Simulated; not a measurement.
# MgI2 (model cell, started as fluorite): a soft mode frozen in

Wanted: the energy along a soft mode of MgI2 (model cell, started as fluorite) and the structure at the end.

Calculated with an electronic-structure code; DFT PBEsol, scalar-relativistic, plane waves, PAW.

The structure was built from a prototype and need not be the compound's stable phase.

## 1. Set-up

The structure is cubic, space group Fm-3m (No. 225). The conventional cell has a = 7.415 Å, b = 7.415 Å, c = 7.415 Å, α = 90.00°, β = 90.00°, γ = 90.00°. Mg has 8 I at 3.21 Å nearest. Nearest to I lie 4 Mg at 3.21 Å. Farther neighbours and most contacts between anions are not listed.

## 2. Response at finite wavevector

The cell comes from relaxations at this level that are not shown. Stability and thermal properties need the whole zone. Linear response on a 2×2×2 q mesh gives force constants as far as a supercell of that size would, and the tensors from the zone-centre run are typed in so that the long-range dipole term is interpolated apart.

input.yaml reads:

```yaml
crystal:
  lattice:
    - [0.0, 3.7074529804, 3.7074529804]
    - [3.7074529804, 0.0, 3.7074529804]
    - [3.7074529804, 3.7074529804, 0.0]
  atoms:
    - { symbol: Mg, position: [0.0, 0.0, 0.0] }
    - { symbol: I, position: [0.25, 0.25, 0.25] }
    - { symbol: I, position: [0.75, 0.75, 0.75] }
kpoints:
  mp_grid: { grid: [12, 12, 12] }
hamiltonian:
  xc: pbesol
scf:
  occupations: { method: fixed }
output:
  eigenvalues: true
phonons:
  method: dfpt
  qmesh: [2, 2, 2]
  temperatures: { t_max: 1000, t_step: 50 }
  qpath:
    path:
      - [[0.0, 0.0, 0.0], [0.5, 0.0, 0.5], [0.625, 0.25, 0.625]]
      - [[0.375, 0.375, 0.75], [0.0, 0.0, 0.0], [0.5, 0.5, 0.5], [0.5, 0.25, 0.75], [0.5, 0.0, 0.5]]
    npoints: 10
  non_analytic_term:
    high_frequency_dielectric_tensor: [[5.4922, 0.0, 0.0], [0.0, 5.4922, 0.0], [0.0, 0.0, 5.4922]]
    born_effective_charges:
      - { species: Mg, tensor: [[2.9083, 0.0, 0.0], [0.0, 2.9083, 0.0], [0.0, 0.0, 2.9083]] }
      - { species: I, tensor: [[-1.4541, 0.0, 0.0], [0.0, -1.4541, 0.0], [0.0, 0.0, -1.4541]] }
      - { species: I, tensor: [[-1.4541, 0.0, 0.0], [0.0, -1.4541, 0.0], [0.0, 0.0, -1.4541]] }
    source: "zone-centre run at this cell"
```

Started as:

```sh
dft run input.yaml --threads 4 --pin off --max-ram 7168MiB --backend cpu --events-out ev --progress --plain --runs-dir out
```

Numbers of over 12 decimals in the logs are rounded to 6 here.

The log of the run:

```text
Warning: phonons: the dynamical matrix that this run interpolates holds no multipole term above the dipole-dipole one, and a site of this crystal is no centre of inversion, so its interpolated transverse optical and acoustic branches and sound speeds can stay off near Gamma, and the density of states and the thermodynamics with them. What a run solves at a wave vector of phonons.qpoints, Gamma apart, where the deck admits one, is free of this, and under fd what a larger phonons.supercell samples
Engine: dft, x86_64-unknown-linux-gnu
Pseudopotentials: kind: paw
Pseudopotential: Mg, paw, valence charge 10, recommended cutoff 420 eV (normal), Mg.paw
Pseudopotential: I, paw, valence charge 17, recommended cutoff 420 eV (normal), I.paw
Functional definition: PBEsol
  exchange = pbesol_x
  correlation = pbesol_c
Crystal: 3 atoms, lattice volume = 101.919 Å³
Basis set: ecut = 420 eV, 1989 PW (Γ), exchange–correlation on 72×72×72 points (8 copies of the dense FFT grid, shifted against one another)
Bands: 27, of which v1, the nominal top of the filled ones, is band 22 counted from 1 (21 counted from 0)
Symmetry: 48 space group operations
k-points: 72 of 1728
Non-local potential: Mg, projectors of the file, l = 0: 3, l = 1: 2, l = 2: 1
Non-local potential: I, projectors of the file, l = 0: 2, l = 1: 2, l = 2: 2, l = 3: 2
PAW form: soft (Blöchl's): semilocal exchange-correlation on the pseudo side does not see the compensation charge
PAW frozen core: Mg, regenerated for the run's functional, and the local potential with it (the file was generated under x = pbe(κ = 0.804, μ = 0.219515), c = pbe(β = 0.066725))
PAW frozen core: I, regenerated for the run's functional, and the local potential with it (the file was generated under x = pbe(κ = 0.804, μ = 0.219515), c = pbe(β = 0.066725))
PAW one-centre angular grid: Mg, 110 points (default); XC on 64 Gauss nodes
PAW one-centre angular grid: I, 590 points (default); XC on 64 Gauss nodes
Initial density: superposition of atomic densities (neutral atoms: chi_scale 0, normalization atom), corrected by the library's trained network
Initial wavefunctions: pseudopotential atomic-orbital guess
Functional: x = pbesol(κ = 0.804, μ = 0.123457), c = pbesol(β = 0.046)
SCF iter   1: F=—  HF=-16778.578345 eV  |F-HF|=—  |Δ(HF+E_count)|=         —  Δρ=2.15e-3  dr2=2.94e-3  ethr=1.77e-3  ⟨swp⟩=5.2  Hψ=7415  notcnv=0  defer=193
preconditioner: auto → none  [insulator: Δε(μ)=0.654 eV  Ē_g=9.459 eV  n_scr=14 (ndim 8)  ℏωp=14.7 eV  f_vac=0.099  ε∞_Penn≈3.4]
SCF iter   2: F=—  HF=-16778.576796 eV  |F-HF|=—  |Δ(HF+E_count)|=   1.55e-3  Δρ=9.27e-4  dr2=5.58e-4  ethr=6.68e-6  ⟨swp⟩=2.8  Hψ=3397  notcnv=0  defer=211
SCF iter   3: F=—  HF=-16778.577032 eV  |F-HF|=—  |Δ(HF+E_count)|=   2.36e-4  Δρ=3.08e-4  dr2=1.39e-4  ethr=1.27e-6  ⟨swp⟩=2.0  Hψ=3535  notcnv=0  defer=210
SCF iter   4: F=—  HF=-16778.576995 eV  |F-HF|=—  |Δ(HF+E_count)|=   3.68e-5  Δρ=1.14e-4  dr2=7.80e-6  ethr=3.17e-7  ⟨swp⟩=2.8  Hψ=3122  notcnv=0  defer=210
SCF iter   5: F=—  HF=-16778.577004 eV  |F-HF|=—  |Δ(HF+E_count)|=   8.65e-6  Δρ=2.40e-5  dr2=1.14e-6  ethr=1.77e-8  ⟨swp⟩=2.0  Hψ=3404  notcnv=0  defer=203
SCF iter   6: F=—  HF=-16778.577005 eV  |F-HF|=—  |Δ(HF+E_count)|=   9.06e-7  Δρ=5.57e-6  dr2=6.79e-8  ethr=2.59e-9  ⟨swp⟩=3.0  Hψ=3171  notcnv=0  defer=195
SCF iter   7: F=—  HF=-16778.577005 eV  |F-HF|=—  |Δ(HF+E_count)|=   1.21e-8  Δρ=4.94e-7  dr2=3.67e-10  ethr=1.54e-10  ⟨swp⟩=2.0  Hψ=3384  notcnv=0  defer=195
SCF iter   8: F=—  HF=-16778.577005 eV  |F-HF|=—  |Δ(HF+E_count)|=  3.86e-10  Δρ=6.69e-8  dr2=1.05e-11  ethr=1.00e-12  ⟨swp⟩=2.8  Hψ=3461  notcnv=0  defer=195
SCF iter   9: F=-16778.577005 eV  HF=-16778.577005 eV  |F-HF|=7.28e-12  |Δ(HF+E_count)|=  7.28e-12  Δρ=7.45e-9  dr2=8.94e-14  ethr=1.00e-12  ⟨swp⟩=13.4  Hψ=11837  notcnv=0
SCF 1 converged in 9 iterations: F = -16778.577005 eV  dr2 = 8.94e-14
  greatest PAW one-centre occupation: 1.000 electrons in one spin orbital (limit 2), on the Mg atom at site 0 (counted from 0), in its partial waves of l = 0
NSCF: frozen V_eff on 72 k-points
NSCF: frozen V_eff on 163 k-points
DFPT response loops at q = (0, 0, 0) (fractional): preconditioner auto → Resta (q_TF=auto, 2.372 Å⁻¹)  ε∞=9.7 (no band partly filled); β = 1.00, the filter's whole step (`scf.mixing.beta` (0.50) is not read by the response loops at its default; to damp them type it under 1.00, their step now; it binds the ground state too); Broyden in place of MSR1
NSCF: frozen V_eff on 952 k-points
DFPT response loops at q = (0, 0, -0.5) (fractional): mixed as the last ones told, above
NSCF: frozen V_eff on 560 k-points
DFPT response loops at q = (0, -0.5, -0.5) (fractional): mixed as the last ones told, above
SCF converged after 9 iterations
Free energy (F): -16778.577005 eV
Harris-Foulkes:  -16778.577005 eV  (|F-HF|=7.28e-12)
Internal energy: -16778.577005 eV  (E = F + TS)
E sigma→0 (E₀):  -16778.577005 eV
Fermi energy:    6.206897 eV
--- Per-component energies (eV) ---
  E_band       = -1114.146121
  E_kinetic    = 454.909389
  E_local      = -5579.373993  (includes V_loc(G=0)·N_el)
  E_nonlocal   = -81.793054
  E_hartree    = 2624.444790
  E_xc         = -282.851443
  E_vxc        = -293.828846  (∫ρ·V_xc dr)
  E_paw        = -9755.334576  (= ΣΔE_a)
  E_vpaw       = -862.949196  (= ΣTr[D̂ρ^β])
  E_aug_tail   = 0.000018  (compensation charges beyond the density's cutoff)
  E_ewald      = -4159.461281
  E_core_change = 0.883146  (= ΣΔE_core)
  E_smearing   = -0.000000  (= −TS)
  E_closure    = -0.000000  (closes the sum)
  Σ components = -16778.577005   (vs F -16778.577005, Δ=0.00e0)
--- Band table (eV; the first three rows and the last of 72) ---
  k-point 0: bands = [... 18 lower, 3.0326, 5.0087, 5.0087, 5.0087, 6.8471, 9.1345, 9.1345, 9.1345, ... 1 higher]
  k-point 1: bands = [... 18 lower, 3.0446, 4.7664, 4.9359, 4.9359, 7.1526, 9.1827, 9.2123, 9.2123, ... 1 higher]
  k-point 2: bands = [... 18 lower, 3.0828, 4.3219, 4.7402, 4.7402, 7.7342, 9.4201, 9.4463, 9.4463, ... 1 higher]
  k-point 71: bands = [... 18 lower, 3.5908, 3.5908, 5.8471, 5.9929, 8.1056, 10.1377, 11.6131, 11.6131, ... 1 higher]
--- Phonons (Γ-DFPT): 2 representative perturbations + reference (Σ response iterations 6) ---
  ASR residual: 2.114e-5 → 0.000e0 eV/Å²; symmetrization residual: 1.336e-6 eV/Å²
  ASR residual per site (eV/Å²): 2.11e-5 2.07e-5 2.07e-5
  Γ frequencies (cm⁻¹): 0.00 0.00 0.00 41.90 41.90 41.90 84.32 84.32 84.32
--- Phonons (arbitrary-q DFPT): 3 irreducible q on the 2×2×2 mesh ---
  q = [0.0000, 0.0000, 0.0000] (star 1, of the zone-centre solve; hermiticity 1.58e-6, symmetrization 1.71e-11): -0.00 0.00 0.00 41.90 41.90 41.90 84.32 84.32 84.32
  q = [0.0000, 0.0000, -0.5000] (star 4, 2 solved perturbations on 476 of 1728 k-point pairs; hermiticity 2.45e-5, symmetrization 4.82e-6): -45.90 -45.90 43.91 70.85 70.85 72.06 72.06 75.88 129.93
  q = [0.0000, -0.5000, -0.5000] (star 3, 4 solved perturbations in 886 linear systems a pass and spin channel, the states on 280 of 1728 k-point pairs; hermiticity 1.13e-6, symmetrization 1.02e-8): -96.03 -61.89 -61.89 -57.47 -57.47 103.81 103.81 116.40 199.94
  sum rule: each row above includes the acoustic sum rule's correction from the zone centre's row sums; it moved no ω² by more than (0.49 cm⁻¹)²
  mesh force constants: q→R imaginary residual 1.36e-16; ASR residual 2.114e-5 → 0.000e0 eV/Å²; symmetrization residual 2.665e-15 eV/Å²
  interpolated dispersion: 63 rows × 9 modes
  density of states and harmonic sums: on the 16×16×16 q-mesh, interpolated from the force constants of a 2×2×2 supercell (with the dipole–dipole term of supplied tensors)
  largest difference from the sums on the solved wave vectors: F 7.43e-2 eV, S 8.93e-5 and C_V 1.50e-5 eV/K
  zero-point energy: 0.032211 eV/cell   skipped modes (ω ≤ 0): 439, of them read as no rigid motion or as one in doubt: 436 (3.075e0 modes/cell left out, lowest -96.03 cm⁻¹)   left out of the sums: 3.42e-1 of the cell's modes: C_V's classical limit lies that fraction below 3 k_B per atom; for a crystal, a wire or a layer, F and S can be off by more, and a phonons.interpolated_qmesh denser along its periods is the remedy for the sampling
```

The job ended after 99 s (4 threads of Intel Xeon Platinum 8488C (Sapphire Rapids), shared host; peak memory 2.9 GiB; 6.3 min of CPU time).

In the SCF lines HF is the Harris–Foulkes energy and dr2 the Hartree energy of the density residual, in eV; the loop may stop once dr2 is under the threshold and the program's other checks hold. Hψ counts applications of the Hamiltonian.

Numbers from this step:

* gap on the k-mesh: 0.6402 eV
* volume per atom: 33.97 Å³
* sum-rule residual before enforcement: 2.11e-5 eV/Å²
* lowest frequency on the path: -96.03 cm⁻¹
* point group: m-3m
* highest frequency on the path or at a solved wavevector: 199.9 cm⁻¹
* highest optical mode at the zone centre (no LO-TO term): 84.32 cm⁻¹
* lowest optical zone-centre mode: 41.9 cm⁻¹
* lowest mode on the q mesh (acoustic modes at Γ apart): -96.03 cm⁻¹

Frequencies (cm⁻¹) solved at each irreducible wavevector; negative means imaginary. Frequencies by wavevector, by row:

| q in reciprocal lattice units | star | mode 1 | mode 2 | mode 3 | mode 4 | mode 5 | mode 6 | mode 7 | mode 8 | mode 9 |
| --- | --- | --- | --- | --- | --- | --- | --- | --- | --- | --- |
| 0 0 0 | 1 | 0 | 0 | 0 | 41.9 | 41.9 | 41.9 | 84.3 | 84.3 | 84.3 |
| 0 0 -0.5 | 4 | -45.9 | -45.9 | 43.9 | 70.8 | 70.8 | 72.1 | 72.1 | 75.9 | 129.9 |
| 0 -0.5 -0.5 | 3 | -96 | -61.9 | -61.9 | -57.5 | -57.5 | 103.8 | 103.8 | 116.4 | 199.9 |

Interpolated from a 2×2×2 q mesh, with the LO-TO term (at Γ the limit along the path; where Γ stands inside the path, tables give the limit on arrival). Phonon branches along the path, in cm⁻¹:

| point | branch 1 | branch 2 | branch 3 | branch 4 | branch 5 | branch 6 | branch 7 | branch 8 | branch 9 |
| --- | --- | --- | --- | --- | --- | --- | --- | --- | --- |
| Γ | 0 | 0 | 0 | 42 | 42 | 84 | 84 | 84 | 188 |
| halfway | -61 | -61 | -34 | -34 | -20 | 85 | 98 | 98 | 188 |
| X | -96 | -62 | -62 | -58 | -58 | 104 | 104 | 116 | 200 |
| halfway | -93 | -58 | -57 | -54 | -44 | 102 | 103 | 116 | 189 |
| U | -84 | -43 | -42 | -42 | 37 | 98 | 101 | 116 | 158 |
| jump to K | -84 | -43 | -42 | -42 | 37 | 98 | 101 | 116 | 158 |
| halfway | -46 | -36 | 38 | 54 | 64 | 67 | 68 | 101 | 154 |
| Γ | 0 | 0 | 0 | 42 | 42 | 84 | 84 | 84 | 188 |
| halfway | -14 | -14 | 28 | 43 | 43 | 82 | 83 | 83 | 161 |
| L | -46 | -46 | 44 | 71 | 71 | 72 | 72 | 76 | 130 |
| halfway | -55 | -49 | -44 | 62 | 65 | 86 | 96 | 105 | 126 |
| W | -77 | -76 | -69 | 63 | 63 | 113 | 114 | 123 | 123 |
| halfway | -90 | -66 | -64 | -37 | 36 | 95 | 107 | 116 | 179 |
| X | -96 | -62 | -62 | -58 | -58 | 104 | 104 | 116 | 200 |

The phonon branches as a text plot (rows in cm⁻¹):

```
    194 |**    *********              **                       **
    181 |  ****         *           **  ***                   *
    169 |                *       ***       *                 *
    157 |                 *     *           **              *
    144 |                      *              *
    132 |                  * **                *******     *
    120 |           *********                         ***********
    107 |        ****************                     ***********
     95 |   *****       ****     ***               *****    ***
     83 |***   *            ***   **************  *** *
     70 |  ****             ******              *********  **
     58 |   *              *   ***            **  ********** *
     46 |*   **              **  ********   ** ******
     33 | **              * ***** ****   ******    *
     21 | **             *  ***     *    ***                *
      9 |                            *  **          *
     -4 |**                          ***
    -16 |  **  *            *  *  ***       *       *        **
    -28 |    **         *  *     *           *     * *
    -41 |   *  **      * **     * **          ******* *
    -53 |    ** **********   *** *                   ***      ***
    -65 |      ********     *                          **********
    -78 |        *         *                             ***
    -90 |         *********                                 *****
         Γ           X  U|K            Γ         L        W     X
```

Symmetry leaves 3 wavevectors to solve. The lowest mode among them, the acoustic zeros apart, lies at q = (0, -0.5, -0.5) and is imaginary, 96.0i cm⁻¹, so the energy falls along it.

## 3. The mode frozen in, largest atomic shift 0 Å

The mode followed lies at q = (0, -0.5, -0.5) with frequency 96.0i cm⁻¹, the softest among the wavevectors solved. At small amplitude the distorted cell has space group no. 137 by a symmetry search on the positions. The undistorted cell that holds it gives the zero of energy on the same k mesh.

System of this step: MgI2 (model cell, started as fluorite). It takes space group Fm-3m (No. 225, cubic). The conventional cell has a = 7.415 Å, b = 7.415 Å, c = 7.415 Å, α = 90.00°, β = 90.00°, γ = 90.00°. Nearest to Mg lie 8 I at 3.21 Å. Nearest to I lie 4 Mg at 3.21 Å. Farther neighbours and most contacts between anions are not listed.

input.yaml reads:

```yaml
crystal:
  lattice:
    - [0.0, -3.7074529804, -3.7074529804]
    - [0.0, 3.7074529804, -3.7074529804]
    - [7.4149059608, 0.0, 0.0]
  atoms:
    - { symbol: Mg, position: [0.5, 0.5, 0.5] }
    - { symbol: Mg, position: [0.0, 0.0, 0.0] }
    - { symbol: I, position: [0.0, 0.5, 0.75] }
    - { symbol: I, position: [0.5, 0.0, 0.25] }
    - { symbol: I, position: [0.0, 0.5, 0.25] }
    - { symbol: I, position: [0.5, 0.0, 0.75] }
kpoints:
  mp_grid: { grid: [6, 6, 4] }
hamiltonian:
  xc: pbesol
scf:
  occupations: { method: gaussian, width: 0.02 }
output:
  forces: true
  stress: true
  eigenvalues: true
```

The log of the run:

```text
[...]
Crystal: 6 atoms, lattice volume = 203.839 Å³
Basis set: ecut = 420 eV, 4001 PW (Γ), exchange–correlation on 72×72×100 points (8 copies of the dense FFT grid, shifted against one another)
Bands: 53, of which v1, the nominal top of the filled ones, is band 44 counted from 1 (43 counted from 0)
Symmetry: 32 space group operations
[...]
k-points: 30 of 144
[...]
k-point 0: bands = [... 40 lower, 5.0093, 5.6652, 5.6652, 6.2076, 6.8469, 7.1392, 9.1345, 9.1346, ... 4 higher]
  k-point 1: bands = [... 40 lower, 5.1039, 5.5625, 5.5625, 5.5667, 7.2491, 7.3927, 8.9778, 9.5585, ... 4 higher]
  k-point 2: bands = [... 40 lower, 5.3284, 5.3284, 5.3284, 5.3284, 7.4949, 7.4949, 9.2274, 9.2274, ... 4 higher]
  k-point 29: bands = [... 40 lower, 5.8477, 5.8477, 5.9935, 5.9935, 8.1056, 8.1056, 10.1379, 10.1379, ... 4 higher]
[key lines of the parts left out:]
SCF converged after 6 iterations
Free energy (F): -33557.151964 eV
Fermi energy:    6.527580 eV
P = ⅓ Tr σ = 0.0052 GPa (0.052 kbar)
```

Run time: 2.9 s. Hardware: 4 threads; peak memory 0.71 GiB; 11 s of CPU time.

Numbers from this step:

```
pressure                         : 0.005239 GPa
gap on the k-mesh                : 0.6393 eV
energy from the undistorted cell : 0 meV/atom
```

At this level the gap is 0.64 eV on the k-mesh of the self-consistent run, which can miss the band edges.

## 4. The mode frozen in, largest atomic shift 0.6 Å

The atoms are moved along the unstable eigenvector, the largest shift by 0.6 Å, with the cell fixed.

input.yaml, the sections that differ from step 3:

```yaml
crystal:
  lattice:
    - [0.0, -3.7074529804, -3.7074529804]
    - [0.0, 3.7074529804, -3.7074529804]
    - [7.4149059608, 0.0, 0.0]
  atoms:
    - { symbol: Mg, position: [0.5, 0.5, 0.5] }
    - { symbol: Mg, position: [0.0, 0.0, 0.0] }
    - { symbol: I, position: [0.0, 0.5, 0.8309180862] }
    - { symbol: I, position: [0.5, 0.0, 0.1690819138] }
    - { symbol: I, position: [0.0, 0.5, 0.3309180862] }
    - { symbol: I, position: [0.5, 0.0, 0.6690819138] }
# kpoints, hamiltonian, scf, output: as in step 3
```

The log of the run:

```text
[...]
Crystal: 6 atoms, lattice volume = 203.839 Å³
Basis set: ecut = 420 eV, 4001 PW (Γ), exchange–correlation on 72×72×100 points (8 copies of the dense FFT grid, shifted against one another)
Bands: 53, of which v1, the nominal top of the filled ones, is band 44 counted from 1 (43 counted from 0)
Symmetry: 16 space group operations
[...]
k-points: 30 of 144
[...]
k-point 0: bands = [... 40 lower, 5.1065, 5.1065, 5.1835, 5.7191, 7.0739, 7.1404, 9.0757, 10.4101, ... 4 higher]
  k-point 1: bands = [... 40 lower, 4.2266, 5.1386, 5.1386, 5.1967, 7.1841, 7.4583, 9.0298, 10.0158, ... 4 higher]
  k-point 2: bands = [... 40 lower, 4.2212, 4.2212, 5.1684, 5.1684, 7.4401, 7.4401, 9.3517, 9.3517, ... 4 higher]
  k-point 29: bands = [... 40 lower, 4.7417, 4.7417, 5.0175, 5.0175, 9.8303, 9.8303, 10.9727, 10.9727, ... 4 higher]
[key lines of the parts left out:]
SCF converged after 7 iterations
Free energy (F): -33558.170032 eV
Fermi energy:    6.396475 eV
P = ⅓ Tr σ = -0.3614 GPa (-3.614 kbar)
```

Elapsed: 3 s, on 4 threads; peak memory 0.71 GiB.

This step gave:

- pressure: -0.3614 GPa
- gap on the k-mesh: 1.355 eV
- energy from the undistorted cell: -169.7 meV/atom

The energy, extrapolated to zero smearing, is -169.68 meV/atom against the undistorted cell.

The run ends at a pressure of -0.36 GPa, with forces up to 0.17 eV/Å.

## 5. Energy along the mode, all amplitudes (two of the runs are shown above)

An imaginary frequency means negative curvature, so the energy should fall and then rise again as anharmonic terms take over.

Numbers from this step:

```yaml
depth_at_the_lowest_point_sampled: 169.7 meV/atom
largest_atomic_shift_at_that_point: 0.6 Å
```

Table of energy from the parent by largest atomic shift:

| largest atomic shift (Å) | energy from the parent (meV/atom) |
| --- | --- |
| 0.000 | 0 |
| 0.040 | -2.28 |
| 0.080 | -8.82 |
| 0.140 | -25.0 |
| 0.220 | -53.9 |
| 0.320 | -93.5 |
| 0.450 | -139 |
| 0.600 | -170 |

Displacement at unit largest shift by atom:

| atom | x (Å) | y (Å) | z (Å) | size |
| --- | --- | --- | --- | --- |
| Mg1 | 0.00 | 0.00 | 0.00 | 0.00 |
| Mg2 | 0.00 | 0.00 | 0.00 | 0.00 |
| I3 | 1.00 | 0.00 | 0.00 | 1.00 |
| I4 | -1.00 | 0.00 | 0.00 | 1.00 |
| I5 | 1.00 | 0.00 | 0.00 | 1.00 |
| I6 | -1.00 | 0.00 | 0.00 | 1.00 |

The lowest of the steps tried is the last one, at 0.6 Å, 170 meV/atom below the parent; the bottom of the well need not coincide with a step.

[end of part 1 of 2]

[Logs are printed without paths, hosts, clocks, repeated set-up lines and the standing remarks that a program may print on its own settings, such as how far it seeks lower states.]

[Hosts, paths, dates, database ids (printed as entryN), source tags and the programs' standing remarks are cut or masked in the printed files.]
